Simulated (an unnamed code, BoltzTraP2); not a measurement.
# NaBeBr3 (invented, started as perovskite): band edges, effective masses and transport, part 3 of 3

How do electrons and holes move in NaBeBr3 (invented, started as perovskite)? Find the band edges, their curvature and the transport coefficients against doping.

unnamed code; DFT PBE, scalar-relativistic, plane waves, PAW.

So far, gap on the ground-state mesh (eV): step 2 (a first look on a coarse mesh) 1.02; step 3 (relaxation) 0.970; step 5 (tighter thresholds) 0.970; step 6 (band mesh and path) 0.970; step 7 (curvature at the band edges) 0.970. Also hole density-of-states mass at 300 K (m_e): step 8 (Boltzmann transport at constant relaxation time) 5.12.

## (9) The same bands in BoltzTraP2

BoltzTraP2 reads the same dense bands, as an independent check.

This step: DFT PBE, scalar-relativistic, plane waves, PAW; rigid bands, constant relaxation time (BoltzTraP2 26.3.1).

The run is started by

```console
$ btp2 -vv -n 4 interpolate -m 5 -e -0.1 -E 0.1 boltztrap.boltztrap
$ btp2 -vv -n 4 integrate interpolation.bt2 300:1000:300
```

Numbers of over 12 decimals in the logs are rounded to 6 here.

The program printed:

```text
[... loader messages cut ...]
INFO    │ successfully loaded a VASP calculation
INFO    │ Fermi energy: 0.138096
INFO    │ Number of independent second-order linear response tensors: 1
INFO    │ Nvalence (before BANDANA) = 32.0
INFO    │ BANDANA output
INFO    │ 10 0.000123434 0.079372 True
INFO    │ 11 0.024115 0.084097 True
INFO    │ 12 0.040164 0.084097 True
INFO    │ 13 0.057221 0.120278 True
INFO    │ 14 0.079072 0.120278 True
INFO    │ 15 0.086533 0.120278 True
INFO    │ 16 0.155910 0.285289 True
INFO    │ Nvalence (after BANDANA chops off low and high lying bands) = 12.0
INFO    │ there are 56 irreducible k points in the input
INFO    │ 280 irreducible k points have been requested
INFO    │ 48 unique rotations
INFO    │ 13440 total k points in the sphere
INFO    │ 393 irreducible k points have been generated
INFO    │ the interpolation took 0.0259 s
INFO    │ about to save the results to <dir>
INFO    │ saving the results took 0.0201 s
INFO    │ successfully loaded a BT2 calculation
INFO    │ Fermi energy: 0.138096
INFO    │ sucessfully loaded interpolation.bt2
INFO    │ rebuilding the bands took 0.117 s
INFO    │ computing the DOS took 0.0864 s
INFO    │ smoothing the DOS took 0.00054 s
INFO    │ Temperatures: [300. 600. 900.]
INFO    │ Fermi level from DFT: 0.138096
INFO    │ Refined Fermi level: 0.137955
INFO    │ Intrinsic chemical potential for each T: [0.13795513 0.13795513 0.13795513]
INFO    │ Chemical potentials: [0.02670477 0.02717918 0.0276536  0.02812801 0.02860243 0.02907684
INFO    │  ...
INFO    │ computing the FD moments took 0.121 s
INFO    │ trace output file: interpolation.trace
INFO    │ conductivity/seebeck output file: interpolation.condtens
INFO    │ Hall coefficient output file: interpolation.halltens
INFO    │ JSON output file: interpolation.btj
```

Elapsed: 3.4 s, on 4 threads of Arm Neoverse V2, shared host; peak memory 0.43 GiB; 3.6 s of CPU time.

Resolved: 1.6 or more steps of the interpolation mesh to the thermal or Fermi wavevector, and some 400 points in the thermal shell; interpolated between the rows of .condtens and .halltens to the stated doping; x, y and z agree. Transport, by row:

| T (K) | doping (cm^-3, + holes) | mu - E_VBM (eV) | S x (uV/K) | sigma/tau x (1/(Ω m s)) | kappa_e/tau x (W/(m K s)) | R_H xyz, B along z (cm³/C) | resolved by the mesh |
| --- | --- | --- | --- | --- | --- | --- | --- |
| 300 | -1.00e21 | 1.83 | -8.1 | 5.35e19 | 4.12e14 | -0.00648 | no |
| 300 | -3.00e20 | 1.413 | -19.7 | 1.73e19 | 1.55e14 | -0.0231 | no |
| 300 | -1.00e20 | 1.204 | -41.5 | 7.97e18 | 5.03e13 | -0.0585 | no |
| 300 | -3.00e19 | 1.079 | -89.2 | 2.64e18 | 1.53e13 | -0.2 | no |
| 300 | -1.00e19 | 1.013 | -153.2 | 8.34e17 | 5.76e12 | -0.67 | no |
| 300 | -1.00e18 | 0.9331 | -329 | 8.87e16 | 5.04e11 | -6.51 | no |
| 300 | 1.00e18 | 0.1451 | 686 | 2.55e16 | 1.11e11 | 5 | yes |
| 300 | 1.00e19 | 0.0853 | 487.7 | 2.55e17 | 1.12e12 | 0.499 | yes |
| 300 | 3.00e19 | 0.0562 | 393.2 | 7.65e17 | 3.37e12 | 0.166 | yes |
| 300 | 1.00e20 | 0.0228 | 289.9 | 2.55e18 | 1.14e13 | 0.0497 | yes |
| 300 | 3.00e20 | -0.0124 | 196.4 | 7.56e18 | 3.54e13 | 0.0165 | yes |
| 300 | 1.00e21 | -0.0678 | 100.5 | 2.35e19 | 1.31e14 | 0.00498 | no |
| 600 | -1.00e21 | 1.828 | -24.5 | 5.53e19 | 8.28e14 | -0.00609 | yes |
| 600 | -3.00e20 | 1.407 | -52.8 | 1.89e19 | 2.77e14 | -0.0208 | yes |
| 600 | -1.00e20 | 1.193 | -86.2 | 7.39e18 | 9.55e13 | -0.0619 | no |
| 600 | -3.00e19 | 1.056 | -158 | 2.42e18 | 2.90e13 | -0.209 | no |
| 600 | -1.00e19 | 0.973 | -238.9 | 8.23e17 | 9.64e12 | -0.637 | yes |
| 600 | -1.00e18 | 0.8408 | -429.2 | 8.34e16 | 9.62e11 | -6.42 | yes |
| 600 | 1.00e18 | 0.3395 | 750.9 | 2.33e16 | 2.17e11 | 4.91 | yes |
| 600 | 1.00e19 | 0.2201 | 553.1 | 2.32e17 | 2.06e12 | 0.492 | yes |
| 600 | 3.00e19 | 0.1628 | 458.5 | 6.97e17 | 6.19e12 | 0.164 | yes |
| 600 | 1.00e20 | 0.0985 | 355 | 2.31e18 | 2.08e13 | 0.0491 | yes |
| 600 | 3.00e20 | 0.036 | 261.2 | 6.86e18 | 6.36e13 | 0.0163 | yes |
| 600 | 1.00e21 | -0.0472 | 161.8 | 2.20e19 | 2.25e14 | 0.00482 | yes |
| 900 | -1.00e21 | 1.823 | -39.2 | 5.56e19 | 1.18e15 | -0.00599 | yes |
| 900 | -3.00e20 | 1.396 | -76.3 | 1.89e19 | 3.93e14 | -0.0206 | yes |
| 900 | -1.00e20 | 1.173 | -124.9 | 7.12e18 | 1.36e14 | -0.0625 | no |
| 900 | -3.00e19 | 1.018 | -206.4 | 2.29e18 | 4.04e13 | -0.21 | yes |
| 900 | -1.00e19 | 0.913 | -292.7 | 7.82e17 | 1.38e13 | -0.632 | yes |
| 900 | -1.00e18 | 0.7319 | -445.1 | 8.86e16 | 5.45e12 | -5.5 | yes |
| 900 | 1.00e18 | 0.5425 | 426.3 | 3.16e16 | 1.17e13 | -1.32 | yes |
| 900 | 1.00e19 | 0.3708 | 588 | 2.19e17 | 4.57e12 | 0.459 | yes |
| 900 | 3.00e19 | 0.2851 | 498.5 | 6.53e17 | 9.36e12 | 0.157 | yes |
| 900 | 1.00e20 | 0.1899 | 395.5 | 2.17e18 | 2.96e13 | 0.047 | yes |
| 900 | 3.00e20 | 0.0994 | 301.6 | 6.46e18 | 8.95e13 | 0.0156 | yes |
| 900 | 1.00e21 | -0.0131 | 200.7 | 2.10e19 | 3.09e14 | 0.00457 | yes |

Where its mesh resolves the carriers it lies within 3 µV/K of the own sums, in the mean over directions.

## (10) Summary of results

| Quantity | Value |
| --- | --- |
| gap | 0.970 eV, indirect |
| valence-band maximum | R |
| conduction-band minimum | Γ |
| electron masses (mₑ) | 0.289, 0.289, 0.289 |
| hole masses along [100], from the top branch down (mₑ) | 29.2, 0.536, 0.536 |
| hole masses along [111], from the top branch down (mₑ) | 1.37, 0.665, 0.665 |
| Seebeck coefficient at 300 K, n-type 1e19 cm⁻³ (x, y, z) | -154, -154, -154 µV/K |
| Seebeck coefficient at 300 K, p-type 1e19 cm⁻³ (x, y, z) | 486, 486, 486 µV/K |

**Reading.** NaBeBr3 (invented, started as perovskite) has an indirect gap of 0.97 eV at this level, from R to Γ, with conductivity masses of 0.29 mₑ (from the curvature) for electrons and 1.1 mₑ (thermal average) for holes. The conduction valley is nearly isotropic. The valence top is 3-fold degenerate, so holes have several branches whose masses depend on direction. Spin–orbit coupling, left out here, would split a branch off, which lowers the hole density of states and the p-type Seebeck coefficient. At 1e20 cm⁻³ and 300 K the power factor over τ is larger for holes, by a factor of 14; equal relaxation times are assumed, which favours heavy bands. At low doping and high temperature, carriers excited across this gap cut the Seebeck coefficient and raise the Lorenz number. BoltzTraP2 and the finer own interpolation differ by 1 µV/K in the median over 25 shared points, 2 at most. Between 1e17 and 1e18 cm⁻³ the Seebeck coefficient of holes falls by 198 µV/K, the (k/e) ln 10 = 198 µV/K a decade of a non-degenerate gas. At 300 K and 1e18 cm⁻³ the holes give a Lorenz number of 1.51e-8 V²/K², against 1.86e-8 for one parabolic band: bands that are flat along one direction or narrow against kT pull it down (1.49e-8 in two dimensions). Semilocal functionals usually give gaps that are too small, and light masses that are too light along with them. Spin–orbit coupling is left out, which can shift and split bands of the heavier elements. The structure was built on a prototype and is not known to exist; its stability against other structures was not tested. A zone-centre mode is imaginary: this structure is unstable and would distort.

[Launcher and loader lines and one remark on files are left out of these logs.]

[Logs are printed without paths, hosts, clocks, repeated set-up lines and the standing remarks that a program may print on its own settings, such as how far it seeks lower states.]

[Hosts, paths, dates, database ids (printed as entryN), source tags and the programs' standing remarks are cut or masked in the printed files.]
